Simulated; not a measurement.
# Resistivity from frozen vibrations: W(100) with 4 thermally displaced layers, 2x2, part 2 of 2

How much do lattice vibrations at 80 K scatter the electrons of W? Layers with random displacements are laid between perfect leads, and the resistance is followed against their length.

unnamed code; plane-wave DFT, PBE, PAW files; ballistic transport by layer matching (Landauer), zero bias; PAW set soft_1.

So far, open channels per spin nearest the Fermi level: step 2 (with 4 displaced layers) 5.66.

### 4. With 12 displaced layers

Each atom of 12 layers is moved at random, by amounts drawn from a normal law 0.0249 Å wide in each direction from the Debye model (400 K) at 80 K. A fresh draw is used; the growth of the resistance with length is what counts.

System of this step: W(100) with 12 thermally displaced layers, 2x2. The cell holds 88 atoms: 88 W. Its edges and angles: a = 6.330 Å, b = 6.330 Å, c = 34.813 Å, α = 90.0°, β = 90.0°, γ = 90.0°. It derives from W. Regions: lead, 40 atoms (40 W); scattering region, 48 atoms (48 W). The structure is stacked along c, and the current runs across the ab planes.

File input.yaml:

```yaml
crystal:
  lattice:
    - [6.3296, 0.0, 0.0]
    - [0.0, 6.3296, 0.0]
    - [0.0, 0.0, 34.8128]
  atoms:
    - { symbol: W, position: [0.0, 0.0, 0.0227272727] }
    - { symbol: W, position: [0.0, 0.5, 0.0227272727] }
    - { symbol: W, position: [0.5, 0.0, 0.0227272727] }
    - { symbol: W, position: [0.5, 0.5, 0.0227272727] }
    - { symbol: W, position: [0.25, 0.25, 0.0681818182] }
    - { symbol: W, position: [0.25, 0.75, 0.0681818182] }
    - { symbol: W, position: [0.75, 0.25, 0.0681818182] }
    - { symbol: W, position: [0.75, 0.75, 0.0681818182] }
    - { symbol: W, position: [0.0, 0.0, 0.1136363636] }
    - { symbol: W, position: [0.0, 0.5, 0.1136363636] }
    - { symbol: W, position: [0.5, 0.0, 0.1136363636] }
    - { symbol: W, position: [0.5, 0.5, 0.1136363636] }
    - { symbol: W, position: [0.25, 0.25, 0.1590909091] }
    - { symbol: W, position: [0.25, 0.75, 0.1590909091] }
    - { symbol: W, position: [0.75, 0.25, 0.1590909091] }
    - { symbol: W, position: [0.75, 0.75, 0.1590909091] }
    - { symbol: W, position: [0.0, 0.0, 0.2045454545] }
    - { symbol: W, position: [0.0, 0.5, 0.2045454545] }
    - { symbol: W, position: [0.5, 0.0, 0.2045454545] }
    - { symbol: W, position: [0.5, 0.5, 0.2045454545] }
    - { symbol: W, position: [0.2478433997, 0.2496353333, 0.2501802183] }
    - { symbol: W, position: [0.2486649729, 0.7424218399, 0.249948227] }
    - { symbol: W, position: [0.7508877276, 0.2542721853, 0.2504138979] }
    - { symbol: W, position: [0.7474647558, 0.7471487532, 0.2514401003] }
    - { symbol: W, position: [0.0029807011, 0.0072147777, 0.2969797705] }
    - { symbol: W, position: [0.9967772396, 0.5015177307, 0.2957827098] }
    - { symbol: W, position: [0.5022045375, 0.0021347707, 0.2955992681] }
    - { symbol: W, position: [0.5006859651, 0.4940810488, 0.295336076] }
    - { symbol: W, position: [0.2470548255, 0.2504967086, 0.3405742086] }
    - { symbol: W, position: [0.2524366019, 0.7532266685, 0.3411301933] }
    - { symbol: W, position: [0.7512455134, 0.2503661544, 0.3405883535] }
    - { symbol: W, position: [0.7493519634, 0.7480474509, 0.3411869886] }
    - { symbol: W, position: [5.55984e-05, 0.0022899397, 0.3854119855] }
    - { symbol: W, position: [0.0034973181, 0.4969954329, 0.3858377031] }
    - { symbol: W, position: [0.4992221927, 0.9977806016, 0.3865721562] }
    - { symbol: W, position: [0.4977381341, 0.495786898, 0.385757826] }
    - { symbol: W, position: [0.2551684297, 0.2501743513, 0.4309819325] }
    - { symbol: W, position: [0.250033002, 0.7438705016, 0.4330999676] }
    - { symbol: W, position: [0.7439944677, 0.2518859994, 0.4322075564] }
    - { symbol: W, position: [0.7442878366, 0.7511829099, 0.4325324112] }
    - { symbol: W, position: [0.001841967, 0.001028248, 0.4779525224] }
    - { symbol: W, position: [0.0006338677, 0.5013253144, 0.4771819695] }
    - { symbol: W, position: [0.5024889367, 0.9962915094, 0.4778398316] }
    - { symbol: W, position: [0.4980094141, 0.4957034779, 0.4775343386] }
    - { symbol: W, position: [0.2566692325, 0.2537884371, 0.522357936] }
    - { symbol: W, position: [0.2527499377, 0.7482106877, 0.5226384432] }
    - { symbol: W, position: [0.7503526887, 0.240871546, 0.5228645177] }
    - { symbol: W, position: [0.7459439555, 0.7472526665, 0.5216712334] }
    - { symbol: W, position: [0.9940256675, 0.9962841023, 0.5687731563] }
    - { symbol: W, position: [0.0065632066, 0.499900707, 0.5689638188] }
    - { symbol: W, position: [0.4989600741, 0.9924679705, 0.5682891967] }
    - { symbol: W, position: [0.5017555877, 0.4983115071, 0.5683982878] }
    - { symbol: W, position: [0.2522555292, 0.2465986905, 0.612578574] }
    - { symbol: W, position: [0.2491283909, 0.7491685477, 0.6133837669] }
    - { symbol: W, position: [0.7538891618, 0.2567977879, 0.6133379382] }
    - { symbol: W, position: [0.7527531957, 0.7537067059, 0.6141471654] }
    - { symbol: W, position: [0.0041264696, 0.9984666115, 0.659620799] }
    - { symbol: W, position: [0.0079752482, 0.5031659617, 0.6586469072] }
    - { symbol: W, position: [0.5023940238, 0.0049730234, 0.6593551973] }
    - { symbol: W, position: [0.4977805382, 0.5060788147, 0.6581957573] }
    - { symbol: W, position: [0.2519831936, 0.2499362779, 0.7036904856] }
    - { symbol: W, position: [0.2548039025, 0.7513704691, 0.7037097296] }
    - { symbol: W, position: [0.7523704499, 0.2482997524, 0.7031825729] }
    - { symbol: W, position: [0.7472861258, 0.7510382351, 0.7050007799] }
    - { symbol: W, position: [0.0006522267, 0.0001779231, 0.7503366326] }
    - { symbol: W, position: [0.9991688803, 0.5046364973, 0.7501064653] }
    - { symbol: W, position: [0.5011578751, 0.0021304246, 0.7492427976] }
    - { symbol: W, position: [0.4972060702, 0.5060216876, 0.7502401665] }
    - { symbol: W, position: [0.25, 0.25, 0.7954545455] }
    - { symbol: W, position: [0.25, 0.75, 0.7954545455] }
    - { symbol: W, position: [0.75, 0.25, 0.7954545455] }
    - { symbol: W, position: [0.75, 0.75, 0.7954545455] }
    - { symbol: W, position: [0.0, 0.0, 0.8409090909] }
    - { symbol: W, position: [0.0, 0.5, 0.8409090909] }
    - { symbol: W, position: [0.5, 0.0, 0.8409090909] }
    - { symbol: W, position: [0.5, 0.5, 0.8409090909] }
    - { symbol: W, position: [0.25, 0.25, 0.8863636364] }
    - { symbol: W, position: [0.25, 0.75, 0.8863636364] }
    - { symbol: W, position: [0.75, 0.25, 0.8863636364] }
    - { symbol: W, position: [0.75, 0.75, 0.8863636364] }
    - { symbol: W, position: [0.0, 0.0, 0.9318181818] }
    - { symbol: W, position: [0.0, 0.5, 0.9318181818] }
    - { symbol: W, position: [0.5, 0.0, 0.9318181818] }
    - { symbol: W, position: [0.5, 0.5, 0.9318181818] }
    - { symbol: W, position: [0.25, 0.25, 0.9772727273] }
    - { symbol: W, position: [0.25, 0.75, 0.9772727273] }
    - { symbol: W, position: [0.75, 0.25, 0.9772727273] }
    - { symbol: W, position: [0.75, 0.75, 0.9772727273] }
kpoints:
  mp_grid: { grid: [4, 4, 1] }
hamiltonian:
  xc: pbe
  pseudopotentials: { kind: paw, paw: { folder: soft_1 } }
scf:
  occupations: { method: fermi_dirac, width: 0.1 }
output:
  transmission: { leads: [[0, 4]], kmesh: [8, 8], e_range: [-0.05, 0.05], de: 0.05 }
  write_potential: true
  write_density: true
  volumetric_format: npy
```

Started as:

```
dft run input.yaml --threads 4 --pin off --max-ram 15360MiB --backend cpu --events-out ev --progress --plain --runs-dir out
```

Numbers of over 12 decimals in the logs are rounded to 6 here.

Log:

```text
[...]
Crystal: 88 atoms, lattice volume = 1394.734 Å³
Basis set: ecut = 420 eV, 27305 PW (Γ)
Bands: 740, of which v1, the nominal top of the filled ones, is band 616 counted from 1 (615 counted from 0)
Symmetry: 1 space group operations
[...]
k-points: 10 of 16 (time reversal used)
[...]
SCF iter   1: F=—  HF=-913977.286116 eV  |F-HF|=—  |Δ(HF+E_count)|=         —  Δρ=6.29e-2  dr2=4.78e1  ethr=3.10e-3  ⟨swp⟩=5.5  Hψ=26933  notcnv=0
[...]
SCF iter   8: F=-913960.539561 eV  HF=-913960.539561 eV  |F-HF|=7.68e-9  |Δ(HF+E_count)|=   1.11e-8  Δρ=4.76e-7  dr2=9.04e-9  ethr=8.12e-12  ⟨swp⟩=6.0  Hψ=14298  notcnv=0
SCF 1 converged in 8 iterations: F = -913960.539561 eV  dr2 = 9.04e-9
[...]
transmission: 184 of 1836 steps passed
transmission: 368 of 1836 steps passed
[...]
transmission: 1836 of 1836 steps passed
SCF converged after 8 iterations
Free energy (F): -913960.539561 eV
[...]
Internal energy: -913959.056733 eV  (E = F + TS)
E sigma→0 (E₀):  -913959.798147 eV
Entropy (-TS):   -1.482827 eV (-16.850 meV/atom)
Fermi energy:    22.430425 eV
[...]
--- Band table (eV; the first three rows and the last of 10) ---
  k-point 0: bands = [... 612 lower, 22.2234, 22.2331, 22.2380, 22.2444, 22.2492, 22.2882, 22.4415, 22.4889, ... 120 higher]
  k-point 1: bands = [... 612 lower, 22.3645, 22.3688, 22.3750, 22.3844, 22.3944, 22.4047, 22.4541, 22.4615, ... 120 higher]
  k-point 2: bands = [... 612 lower, 22.4437, 22.4548, 22.4796, 22.4906, 22.5172, 22.5250, 22.5434, 22.5493, ... 120 higher]
  k-point 9: bands = [... 612 lower, 21.7151, 21.7276, 21.7507, 21.7628, 22.5164, 22.5373, 22.5561, 22.5627, ... 120 higher]
--- Transmission ---
  basis      : 349 plane waves across, 54 finite elements along
  points     : 34, standing for a mesh of 8 x 8
[...]
channels       : 5.281250e0 a spin
[...]
slowest decay  : 0.0387 /Å at (0.5000, 0.5000)
  junction   : crystal 0 to crystal 0, 0.70 to 33.93 Å
    transmission   : 4.678848e0 a spin
[...]
```

The job ended after 22 min (4 threads of Arm Neoverse V2, shared host; peak memory 8.3 GiB).

This step gave:

- free energy: -913960.5396 eV
- energy at zero smearing: -913959.7981 eV
- transmission per spin nearest the Fermi level: 4.679
- open channels per spin nearest the Fermi level: 5.281
- step of the lead's potential: 3 meV

Per spin. Transmission, zone mean against energy, zero at the Fermi level:

```
energy (eV)  transmission, zone mean
    -0.0500                     4.44
     0.0000                     4.68
     0.0500                     5.08
```

Over the solved energies the transmission per spin lies between 4.44 and 5.08, out of 5.20 channels of the lead on average (up to 5.66).

### 5. The fit

This step: plane-wave DFT, PBE, PAW files; ballistic transport by layer matching (Landauer), zero bias; resistivity from the slope of the area resistance; PAW set soft_1.

Numbers from this step:

| Property | Result |
| --- | --- |
| resistivity | 5.872 µΩ cm |
| intercept | -0.01145 fΩ m² |
| scatter about the fit | 0.003260 fΩ m² |

Resistance, by row:

```
run  length (Å)      T  channels N  RA (fΩ m²)
 n4        6.33  5.356        5.49     0.02341
 n8       12.66  4.795       5.115     0.06749
n12       18.99  4.733       5.198     0.09775
```

Area resistance against length of the displaced region:

```
length of the displaced region (Å)  area resistance (fΩ m²)
                              6.33                   0.0234
                             12.66                   0.0675
                             18.99                   0.0977
```

The area resistance goes from 0.023 to 0.098 fΩ m² between 6.3 and 19.0 Å, a slope of 5.9 µΩ cm.

By hand from the end points: (0.09775 − 0.02341) fΩ m² / (18.99 − 6.33) Å = 5.9 µΩ cm, since 1 fΩ m² per Å is 1000 µΩ cm.

### 6. Outcome

```json
{
 "resistivity from the slope": "5.87 µΩ cm",
 "area resistance over 6.33 Å": "0.0234 fΩ m²",
 "area resistance over 12.7 Å": "0.0675 fΩ m²",
 "area resistance over 19.0 Å": "0.0977 fΩ m²"
}
```

What this shows: The slope gives 5.9 µΩ cm. The points scatter by 0.0033 fΩ m² about the line, with one random draw a length in a 2x2 cell, so the slope is a rough value. The mean square of the displacements drawn is 0.75, 0.94 and 0.81 of the nominal one at the three lengths; with each resistance scaled back by that, the slope is 7.1 µΩ cm, the value used below. The lead's own channel count moves between the runs (5.49, 5.11 and 5.20), which shifts RA and the slope too. Read with a model of isotropic scattering on a spherical Fermi surface and the lead's 1.1×10¹⁵ S/m², this slope means a mean free path near 117 Å; over these lengths the model's slope is 1.17 times its bulk resistivity, which would be 6.1 µΩ cm. This far under the Debye temperature the model doesn't describe a real metal: frozen displacements count zero-point motion as scattering and turn electrons through all angles, while in the metal the short-wave phonons freeze out. The measured value is 0.606 µΩ cm (CRC Handbook of Chemistry and Physics, 84th ed., 2003, Electrical Resistivity of Pure Metals); the scaled slope is 12 times that and the corrected value 10.0: clearly high. Spin-orbit coupling is left out, which matters for W.

[Logs are printed without paths, hosts, clocks, repeated set-up lines and the standing remarks that a program may print on its own settings, such as how far it seeks lower states.]

[Hosts, paths, dates, database ids (printed as entryN), source tags and the programs' standing remarks are cut or masked in the printed files.]
